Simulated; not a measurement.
# Thickness series of a Cd/SiC/TaN junction, part 2 of 7

Wanted: T(E), the conductance and its decay constant for Cd/SiC/TaN. The lower electrode is Cd hcp(0001), the upper one TaN rock salt(111); the barrier is SiC zinc blende(111) (whole bilayers). In the first transport cell, after relaxation, the nearest pair of electrode and barrier is Cd–C at 2.25 Å, along the normal, at the lower face and Ta–Si at 2.99 Å, at a slant, at the upper one. All share a net of side 3.097 Å, which strains the lower electrode by +2.2 %, the upper one by -0.9 % and the barrier by +0.0 %, against typed lattice constants near PBE's. The first steps treat the bulk electrodes alone.

PBE DFT, plane waves, PAW files (the session's first sound run).

So far: The structure; The strained electrode, 2 atoms, electrode Cd hcp(0001).

## Step 3: The strained electrode, 6 atoms, electrode TaN rock salt(111)

System of this step: TaN. The structure is trigonal, space group R-3m (No. 166). The conventional cell has a = 3.097 Å, b = 3.097 Å, c = 7.704 Å, α = 90.00°, β = 90.00°, γ = 120.00°. Ta has 6 N at 2.20 Å nearest. N has 6 Ta at 2.20 Å nearest. Farther neighbours and most contacts between anions are not listed.

The electrode is held to the junction's net and relaxed along the normal; its spacing is used for the ideal lead layers.

Contents of input.yaml:

```yaml
crystal:
  lattice:
    - [3.097, 0.0, 0.0]
    - [-1.5485, 2.6820806755, 0.0]
    - [0.0, 0.0, 7.7043809547]
  atoms:
    - { symbol: Ta, position: [0.0, 0.0, 0.0] }
    - { symbol: "N", position: [0.3333333333, 0.6666666667, 0.1666666667] }
    - { symbol: Ta, position: [0.6666666667, 0.3333333333, 0.3333333333] }
    - { symbol: "N", position: [0.0, 0.0, 0.5] }
    - { symbol: Ta, position: [0.3333333333, 0.6666666667, 0.6666666667] }
    - { symbol: "N", position: [0.6666666667, 0.3333333333, 0.8333333333] }
kpoints:
  mp_grid: { grid: [12, 12, 4] }
scf:
  occupations: { method: fermi_dirac, width: 0.1 }
  max_iter: 150
hamiltonian:
  xc: pbe
relax:
  f_tol: 0.01
  max_steps: 40
  cell: { fix: [a, b, angles] }
```

On the command line:

```sh
$ dft run input.yaml --threads 4 --pin off --max-ram 10240MiB --backend cpu --events-out ev --progress --plain --runs-dir out
```

Numbers of over 12 decimals in the logs are rounded to 6 here.

The program printed:

```text
[...]
Crystal: 6 atoms, lattice volume = 63.996 Å³
Basis set: ecut = 420 eV, 1225 PW (Γ), exchange–correlation on 48×48×108 points (8 copies of the dense FFT grid, shifted against one another)
Bands: 33, of which v1, the nominal top of the filled ones, is band 27 counted from 1 (26 counted from 0)
Symmetry: 36 space group operations
[...]
k-points: 69 of 576
[...]
SCF iter   1: F=—  HF=-30953.782559 eV  |F-HF|=—  |Δ(HF+E_count)|=         —  Δρ=1.88e-3  dr2=1.28e-3  ethr=1.77e-3  ⟨swp⟩=5.4  Hψ=20097  notcnv=0  defer=14
automatic band count: the SCF goes on with 39 bands, as 33 were too few: the levels above may hold too much charge
[...]
SCF iter   2: F=—  HF=-30953.782497 eV  |F-HF|=—  |Δ(HF+E_count)|=   6.18e-5  Δρ=9.86e-4  dr2=2.60e-4  ethr=2.36e-6  ⟨swp⟩=2.0  Hψ=5083  notcnv=0  defer=14
[...]
SCF iter   6: F=-30953.782885 eV  HF=-30953.782885 eV  |F-HF|=6.18e-11  |Δ(HF+E_count)|=   8.70e-9  Δρ=1.17e-6  dr2=4.10e-10  ethr=2.31e-11  ⟨swp⟩=2.0  Hψ=7804  notcnv=0
SCF 1 converged in 6 iterations: F = -30953.782885 eV  dr2 = 4.10e-10
[...]
relax step   1: F+E_penalty+E_count = -30953.78288458 eV  Δ(F+E_penalty+E_count) = +0.000e0 eV  max|allowed force component| = 3.163e-27 eV/Å  Δτ_max = 0.0000 Å  P = +3.467 GPa  Ω = 63.996 Å³  fix = [a, b, alpha, beta, gamma]  reactions: a +4.412, b +4.412 GPa  (6 SCF iters, dr2 threshold 1.00e-7 eV, accepted)
Crystal: 6 atoms, lattice volume = 64.304 Å³
Basis set: ecut = 420 eV, 1249 PW (Γ), exchange–correlation on 48×48×108 points (8 copies of the dense FFT grid, shifted against one another)
Bands: 39, of which v1, the nominal top of the filled ones, is band 27 counted from 1 (26 counted from 0)
[...]
SCF iter   6: F=-30953.783005 eV  HF=-30953.783005 eV  |F-HF|=3.64e-12  |Δ(HF+E_count)|=  3.93e-10  Δρ=3.16e-7  dr2=4.93e-11  ethr=9.55e-12  ⟨swp⟩=1.2  Hψ=6891  notcnv=0
SCF 2 converged in 6 iterations: F = -30953.783005 eV  dr2 = 4.93e-11
relax step   2: F+E_penalty+E_count = -30953.78300491 eV  Δ(F+E_penalty+E_count) = -1.203e-4 eV  max|allowed force component| = 4.687e-26 eV/Å  Δτ_max = 0.0000 Å  P = +1.822 GPa  Ω = 64.304 Å³  energy of the carried Pulay correction = -9.626e-4 eV  fix = [a, b, alpha, beta, gamma]  reactions: a +2.953, b +2.953 GPa  (6 SCF iters, dr2 threshold 6.00e-7 eV, accepted)
Crystal: 6 atoms, lattice volume = 64.237 Å³
[...]
SCF iter   6: F=-30953.783308 eV  HF=-30953.783308 eV  |F-HF|=0.00e0  |Δ(HF+E_count)|=  1.09e-11  Δρ=6.44e-8  dr2=1.71e-12  ethr=1.00e-12  ⟨swp⟩=1.0  Hψ=5973  notcnv=0
SCF 3 converged in 6 iterations: F = -30953.783308 eV  dr2 = 1.71e-12
relax step   3: F+E_penalty+E_count = -30953.78330826 eV  Δ(F+E_penalty+E_count) = -3.034e-4 eV  max|allowed force component| = 1.296e-26 eV/Å  Δτ_max = 0.0000 Å  P = +2.177 GPa  Ω = 64.237 Å³  energy of the carried Pulay correction = -7.531e-4 eV  fix = [a, b, alpha, beta, gamma]  reactions: a +3.269, b +3.269 GPa  (6 SCF iters, dr2 threshold 4.84e-7 eV, accepted)
[...]
SCF iter   8: F=-30953.784062 eV  HF=-30953.784062 eV  |F-HF|=3.64e-12  |Δ(HF+E_count)|=    0.00e0  Δρ=2.19e-10  dr2=1.60e-17  ethr=1.00e-12  ⟨swp⟩=1.2  Hψ=5683  notcnv=0
SCF 4 converged in 8 iterations: F = -30953.784062 eV  dr2 = 1.60e-17
relax step   4: F+E_penalty+E_count = -30953.78406187 eV  Δ(F+E_penalty+E_count) = -7.536e-4 eV  max|allowed force component| = 8.732e-28 eV/Å  Δτ_max = 0.0000 Å  P = +2.196 GPa  Ω = 64.237 Å³  fix = [a, b, alpha, beta, gamma]  reactions: a +3.280, b +3.280 GPa  stress off target by 2.81e-2 GPa on what of the cell is left free  SCF on the basis re-selected at this cell (its energy is not comparable with the rows above)  (8 SCF iters)
[...]
SCF converged after 8 iterations
Free energy (F): -30953.784062 eV
[...]
Internal energy: -30953.700516 eV  (E = F + TS)
E sigma→0 (E₀):  -30953.742289 eV
Entropy (-TS):   -0.083546 eV (-13.924 meV/atom)
Fermi energy:    21.525876 eV
[...]
--- Stress (GPa, compression-positive) ---
        3.279871       0.000000       0.000000
        0.000000       3.279871      -0.000000
        0.000000      -0.000000       0.028078
  P = ⅓ Tr σ = 2.1959 GPa (21.959 kbar)
--- Relaxed structure (3 steps of the walk, 3 accepted, 1 SCFs on fresh bases) ---
[...]
cell:  # Å, volume = 64.2370 Å³
    - [3.097000, 0, 0]
    - [-1.548500, 2.682081, 0]
    - [0, 0, 7.733429]
  atoms:
    - { symbol: Ta, position: [0, 0, 0] }
    - { symbol: N, position: [0.333333, 0.666667, 0.166667] }
    - { symbol: Ta, position: [0.666667, 0.333333, 0.333333] }
    - { symbol: N, position: [0, 0, 0.500000] }
    - { symbol: Ta, position: [0.333333, 0.666667, 0.666667] }
    - { symbol: N, position: [0.666667, 0.333333, 0.833333] }
```

Elapsed: 17 s, on 4 threads of Arm Neoverse N1, shared host; peak memory 0.46 GiB; 63 s of CPU time.

Step by step:

| step | energy less that of the first step (eV) | largest force component (eV/Å) | pressure (GPa) | volume (Å³) |
| --- | --- | --- | --- | --- |
| 1 | 0.0000 | 0.0000 | 3.47 | 64.00 |
| 2 | -0.0001 | 0.0000 | 1.82 | 64.30 |
| 3 | -0.0004 | 0.0000 | 2.18 | 64.24 |
| 4* | -0.0012 | 0.0000 | 2.20 | 64.24 |

Relaxation steps marked * repeat the geometry before them on a plane-wave basis chosen anew for their cell, so energy and pressure can jump there.

The run keeps the 36 symmetry operations that it works with, so distortions that break them were not tested.

| conventional cell, symmetrised | before | after | change |
| --- | --- | --- | --- |
| a (Å) | 3.097 | 3.097 | -0.0 % |
| b (Å) | 3.097 | 3.097 | -0.0 % |
| c (Å) | 7.704 | 7.733 | +0.4 % |
| volume (Å³/atom) | 10.67 | 10.71 | +0.4 % |

The relaxed structure:

```xyz
6
Lattice="3.0970 0.0000 0.0000 -1.5485 2.6821 0.0000 0.0000 0.0000 7.7334" Properties=species:S:1:pos:R:3 pbc="T T T"
Ta    0.0000    0.0000    0.0000
N     0.0000    1.7881    1.2889
Ta    1.5485    0.8940    2.5778
N     0.0000    0.0000    3.8667
Ta    0.0000    1.7881    5.1556
N     1.5485    0.8940    6.4445
```

Numbers from this step:

```yaml
free_energy: -30953.7841 eV
fermi_energy: 21.53 eV
pressure: 2.196 GPa
```

The cell grew by 0.4 % in volume.

## Step 4: Relaxing the interfaces

System of this step: Cd/SiC/TaN. The cell holds 14 atoms: 4 Cd, 3 C, 3 Si, 2 Ta and 2 N. Its edges and angles: a = 3.097 Å, b = 3.097 Å, c = 38.442 Å, α = 90.0°, β = 90.0°, γ = 120.0°. Vacuum lies along c.

The starting distances are typed guesses, too rough for a quantity that is exponential in distance. A short slab in vacuum serves: only the barrier and the layers next to it are taken over, and later cells can add or drop layers in the barrier's middle. The dipole correction removes the field that unlike faces would set up across the vacuum.

Contents of input.yaml:

```yaml
crystal:
  lattice:
    - [3.097, 0.0, 0.0]
    - [-1.5485, 2.6820806755, 0.0]
    - [0.0, 0.0, 38.4419433079]
  atoms:
    - { symbol: Cd, position: [0.0, 0.0, 0.2081060246] }
    - { symbol: Cd, position: [0.33333333, 0.66666667, 0.2810962508] }
    - { symbol: Cd, position: [0.0, 0.0, 0.3540864771] }
    - { symbol: Cd, position: [0.33333333, 0.66666667, 0.4270767033] }
    - { symbol: C, position: [0.33333333, 0.66666667, 0.4856065227] }
    - { symbol: Si, position: [0.66666667, 0.33333333, 0.5020525381] }
    - { symbol: C, position: [0.66666667, 0.33333333, 0.5513905843] }
    - { symbol: Si, position: [0.0, 0.0, 0.5678365997] }
    - { symbol: C, position: [0.0, 0.0, 0.6171746459] }
    - { symbol: Si, position: [0.33333333, 0.66666667, 0.6336206613] }
    - { symbol: Ta, position: [0.66666667, 0.33333333, 0.6916859696] }
    - { symbol: "N", position: [0.0, 0.0, 0.7250886382] }
    - { symbol: Ta, position: [0.33333333, 0.66666667, 0.7584913068] }
    - { symbol: "N", position: [0.66666667, 0.33333333, 0.7918939754] }
kpoints:
  mp_grid: { grid: [8, 8, 1] }
scf:
  occupations: { method: fermi_dirac, width: 0.1 }
  max_iter: 150
hamiltonian:
  xc: pbe
efield:
  axis: 3
  dipole_correction: true
relax:
  f_tol: 0.04
  max_steps: 60
output:
  forces: true
```

The program printed:

```text
[...]
Crystal: 14 atoms, lattice volume = 319.314 Å³
Basis set: ecut = 420 eV, 6189 PW (Γ), exchange–correlation on 48×48×540 points (8 copies of the dense FFT grid, shifted against one another)
Bands: 84, of which v1, the nominal top of the filled ones, is band 70 counted from 1 (69 counted from 0)
Symmetry: 6 space group operations
[...]
k-points: 10 of 64 (time reversal used)
[...]
SCF iter   1: F=—  HF=-56311.589947 eV  |F-HF|=—  |Δ(HF+E_count)|=         —  Δρ=6.18e-3  dr2=1.47e0  ethr=1.77e-3  p=-0.129 e·Å  D=-7.32e-2 V/Å  ΔV_dip=2.81 eV  dr2_dipole=8.09e-1  V_vac-E_F(+/−)=6.69/3.88 eV  ⟨swp⟩=8.9  Hψ=3969  notcnv=0  defer=6
efield: sawtooth ramp at fractional position 0.9500 (placed from the atoms, in the widest stretch of the axis that holds none; the zero of the levels goes with the place), width 0.1000; the density the first Hamiltonian is built on has a dipole p = -0.129 e·Å; the dipole correction subtracts the counter field D = -7.32e-2 V/Å, which shifts the + side's vacuum level by +2.81 eV against the − side's; the planar-averaged density in the ramp window peaks in size at 8.5e-5 e/Å³
[...]
SCF iter   2: F=—  HF=-56311.524989 eV  |F-HF|=—  |Δ(HF+E_count)|=   6.50e-2  Δρ=5.00e-3  dr2=2.98e-1  ethr=1.05e-3  p=-0.183 e·Å  D=-1.04e-1 V/Å  ΔV_dip=3.98 eV  dr2_dipole=8.72e-3  V_vac-E_F(+/−)=7.75/3.77 eV  ⟨swp⟩=2.5  Hψ=1104  notcnv=0  defer=18
[...]
SCF iter   7: F=-56311.506855 eV  HF=-56311.506867 eV  |F-HF|=1.21e-5  |Δ(HF+E_count)|=   3.39e-6  Δρ=4.06e-5  dr2=1.38e-5  ethr=2.86e-8  p=-0.170 e·Å  D=-9.63e-2 V/Å  ΔV_dip=3.70 eV  dr2_dipole=1.84e-6  V_vac-E_F(+/−)=7.49/3.79 eV  ⟨swp⟩=5.0  Hψ=3110  notcnv=0
SCF 1 converged in 7 iterations: F = -56311.506855 eV  dr2 = 1.38e-5
[...]
relax step   1: F+E_penalty+E_count = -56311.50685497 eV  Δ(F+E_penalty+E_count) = +0.000e0 eV  max|allowed force component| = 5.031e0 eV/Å  Δτ_max = 0.0000 Å  (7 SCF iters, dr2 threshold 4.00e-5 eV, accepted)
[...]
SCF iter   1: F=—  HF=-56312.841746 eV  |F-HF|=—  |Δ(HF+E_count)|=         —  Δρ=1.43e-2  dr2=1.19e0  ethr=8.94e-4  p=-0.170 e·Å  D=-9.63e-2 V/Å  ΔV_dip=3.70 eV  dr2_dipole=6.32e-1  V_vac-E_F(+/−)=7.46/3.75 eV  ⟨swp⟩=1.5  Hψ=3239  notcnv=0  defer=18
efield: sawtooth ramp at fractional position 0.9500 (handed on by an earlier solve), width 0.1000; the density the first Hamiltonian is built on has a dipole p = -0.170 e·Å; the dipole correction subtracts the counter field D = -9.63e-2 V/Å, which shifts the + side's vacuum level by +3.70 eV against the − side's; the planar-averaged density in the ramp window peaks in size at 4.5e-6 e/Å³
[...]
SCF iter   2: F=—  HF=-56312.757810 eV  |F-HF|=—  |Δ(HF+E_count)|=   8.39e-2  Δρ=1.15e-2  dr2=4.39e-1  ethr=8.50e-4  p=-0.052 e·Å  D=-2.95e-2 V/Å  ΔV_dip=1.13 eV  dr2_dipole=3.48e-2  V_vac-E_F(+/−)=4.91/3.78 eV  ⟨swp⟩=4.2  Hψ=2023  notcnv=0  defer=22
[...]
SCF iter   6: F=-56312.621830 eV  HF=-56312.621899 eV  |F-HF|=6.93e-5  |Δ(HF+E_count)|=   2.06e-5  Δρ=9.01e-5  dr2=6.24e-5  ethr=7.14e-8  p=-0.101 e·Å  D=-5.73e-2 V/Å  ΔV_dip=2.20 eV  dr2_dipole=1.69e-5  V_vac-E_F(+/−)=5.97/3.77 eV  ⟨swp⟩=3.7  Hψ=3422  notcnv=0
SCF 2 converged in 6 iterations: F = -56312.621830 eV  dr2 = 6.24e-5
relax step   2: F+E_penalty+E_count = -56312.62182960 eV  Δ(F+E_penalty+E_count) = -1.115e0 eV  max|allowed force component| = 8.301e-1 eV/Å  Δτ_max = 0.1971 Å  (6 SCF iters, dr2 threshold 1.00e-4 eV, accepted)
[...]
SCF iter   7: F=-56312.710913 eV  HF=-56312.710919 eV  |F-HF|=6.12e-6  |Δ(HF+E_count)|=   1.06e-6  Δρ=2.39e-5  dr2=5.58e-6  ethr=3.08e-8  p=-0.088 e·Å  D=-5.00e-2 V/Å  ΔV_dip=1.92 eV  dr2_dipole=2.78e-6  V_vac-E_F(+/−)=5.70/3.78 eV  ⟨swp⟩=4.9  Hψ=2767  notcnv=0
SCF 3 converged in 7 iterations: F = -56312.710913 eV  dr2 = 5.58e-6
relax step   3: F+E_penalty+E_count = -56312.71091255 eV  Δ(F+E_penalty+E_count) = -8.908e-2 eV  max|allowed force component| = 2.643e-1 eV/Å  Δτ_max = 0.1922 Å  (7 SCF iters, dr2 threshold 4.31e-5 eV, accepted)
[...]
relax step   4: F+E_penalty+E_count = -56312.74475074 eV  Δ(F+E_penalty+E_count) = -3.384e-2 eV  max|allowed force component| = 1.149e-1 eV/Å  Δτ_max = 0.1927 Å  (6 SCF iters, dr2 threshold 4.36e-6 eV, accepted)
[...]
relax step   5: F+E_penalty+E_count = -56312.75690397 eV  Δ(F+E_penalty+E_count) = -1.215e-2 eV  max|allowed force component| = 6.127e-2 eV/Å  Δτ_max = 0.1941 Å  (9 SCF iters, accepted)
[...]
relax step   6: F+E_penalty+E_count = -56312.75657390 eV  Δ(F+E_penalty+E_count) = +3.301e-4 eV  max|allowed force component| = 1.613e-1 eV/Å  Δτ_max = 0.0361 Å  (7 SCF iters, rejected (line search))
SCF iter   1: F=—  HF=-56312.758148 eV  |F-HF|=—  |Δ(HF+E_count)|=         —  Δρ=6.79e-4  dr2=1.07e-2  ethr=3.32e-5  p=-0.085 e·Å  D=-4.81e-2 V/Å  ΔV_dip=1.85 eV  dr2_dipole=3.66e-3  V_vac-E_F(+/−)=5.74/3.90 eV  ⟨swp⟩=3.0  Hψ=1683  notcnv=0  defer=24
[...]
SCF iter   7: F=-56312.757793 eV  HF=-56312.757793 eV  |F-HF|=1.88e-8  |Δ(HF+E_count)|=   2.56e-8  Δρ=1.67e-6  dr2=2.84e-8  ethr=7.14e-11  p=-0.084 e·Å  D=-4.77e-2 V/Å  ΔV_dip=1.83 eV  dr2_dipole=5.29e-9  V_vac-E_F(+/−)=5.72/3.88 eV  ⟨swp⟩=5.0  Hψ=2944  notcnv=0
SCF 7 converged in 7 iterations: F = -56312.757793 eV  dr2 = 2.84e-8
relax step   7: F+E_penalty+E_count = -56312.75779337 eV  Δ(F+E_penalty+E_count) = -8.894e-4 eV  max|allowed force component| = 1.065e-2 eV/Å  Δτ_max = 0.0174 Å  (7 SCF iters, accepted)
SCF converged after 7 iterations
Free energy (F): -56312.757793 eV
[...]
Internal energy: -56312.598911 eV  (E = F + TS)
E sigma→0 (E₀):  -56312.678352 eV
Entropy (-TS):   -0.158882 eV (-11.349 meV/atom)
Fermi energy:    6.731348 eV
Dipole field:    D = -0.047770 V/Å  (p = -0.084298 e·Å, saw-weighted, corrected)
Work function:   Φ+ = 5.7189 eV   Φ− = 3.8825 eV
Levels:          The Fermi level and band energies are counted from a zero that moves with the ramp; work functions are not
[...]
--- Forces (eV/Å), atoms counted from 1 ---
  atom   1  Cd     0.00000000     0.00000000     0.00677583
  atom   2  Cd    -0.00000000    -0.00000000     0.00682280
  atom   3  Cd    -0.00000000     0.00000000     0.00258999
  atom   4  Cd     0.00000000    -0.00000000     0.00608021
  atom   5  C      0.00000000    -0.00000000    -0.00034899
  atom   6  Si     0.00000000     0.00000000    -0.00243217
  atom   7  C      0.00000000    -0.00000000    -0.00886736
  atom   8  Si     0.00000000     0.00000000     0.00047134
  atom   9  C     -0.00000000    -0.00000000    -0.00305639
  atom  10  Si     0.00000000     0.00000000    -0.00225911
  atom  11  Ta     0.00000000    -0.00000000     0.00683854
  atom  12  N      0.00000000     0.00000000    -0.00402115
  atom  13  Ta     0.00000000    -0.00000000    -0.01064918
  atom  14  N      0.00000000    -0.00000000     0.00205655
  max |Σ_I F_I| component: 9.20e-7 eV/Å
--- Relaxed structure (7 steps of the walk, 6 accepted, 0 SCFs on fresh bases) ---
  F+E_penalty+E_count = -56312.75779337 eV   max|allowed force component| = 1.065e-2 eV/Å
  atoms:
    - { symbol: Cd, position: [2.975629426517793e-17, -1.3028127166248009e-17, 0.221822] }
    - { symbol: Cd, position: [0.333333, 0.666667, 0.293770] }
    - { symbol: Cd, position: [1.6938693550846532e-17, -1.3028127166248012e-17, 0.359748] }
    - { symbol: Cd, position: [0.333333, 0.666667, 0.423901] }
    - { symbol: C, position: [0.333333, 0.666667, 0.482461] }
    - { symbol: Si, position: [0.666667, 0.333333, 0.496623] }
    - { symbol: C, position: [0.666667, 0.333333, 0.546936] }
    - { symbol: Si, position: [-1.9499627598502431e-19, -1.3028127166248008e-17, 0.562731] }
    - { symbol: C, position: [7.423899003577067e-19, -1.3028127166248014e-17, 0.612658] }
    - { symbol: Si, position: [0.333333, 0.666667, 0.630441] }
    - { symbol: Ta, position: [0.666667, 0.333333, 0.692682] }
    - { symbol: N, position: [8.713347145568939e-18, -1.3028127166248028e-17, 0.725581] }
    - { symbol: Ta, position: [0.333333, 0.666667, 0.760857] }
    - { symbol: N, position: [0.666667, 0.333333, 0.784996] }
```

Wall time 78 s (4 threads); peak memory 0.96 GiB; 5 min of CPU time.

Relaxation path:

| step | energy less that of the first step (eV) | largest force component (eV/Å) |
| --- | --- | --- |
| 1 | 0.0000 | 5.0310 |
| 2 | -1.1150 | 0.8301 |
| 3 | -1.2041 | 0.2643 |
| 4 | -1.2379 | 0.1149 |
| 5 | -1.2500 | 0.0613 |
| 6 | -1.2497 | 0.1613 |
| 7 | -1.2509 | 0.0106 |

Relaxation step 6 was tried and not accepted.

Forces are held to the 6 operations that the run works with; a distortion that breaks them can't arise in this run.

The atoms that moved most (Å):

| atom | dx | dy | dz | length |
| --- | --- | --- | --- | --- |
| Cd1 | 0.000 | 0.000 | 0.527 | 0.527 |
| Cd2 | 0.000 | 0.000 | 0.487 | 0.487 |
| N14 | 0.000 | 0.000 | -0.265 | 0.265 |
| Cd3 | 0.000 | 0.000 | 0.218 | 0.218 |
| Si6 | 0.000 | 0.000 | -0.209 | 0.209 |
| Si8 | 0.000 | 0.000 | -0.196 | 0.196 |
| C9 | 0.000 | 0.000 | -0.174 | 0.174 |
| C7 | 0.000 | 0.000 | -0.171 | 0.171 |

Numbers from this step:

- free energy: -56312.7578 eV
- Fermi energy: 6.731 eV
- work function, upper face: 5.719 eV
- work function, lower face: 3.882 eV
- dipole moment: -0.08430 e·Å
- dipole field: -0.04777 V/Å

The largest force component on a free atom ends at 0.011 eV/Å. The work functions of the outer faces are 3.88 and 5.72 eV.

[end of part 2 of 7]

[Logs are printed without paths, hosts, clocks, repeated set-up lines and the standing remarks that a program may print on its own settings, such as how far it seeks lower states.]

[Hosts, paths, dates, database ids (printed as entryN), source tags and the programs' standing remarks are cut or masked in the printed files.]
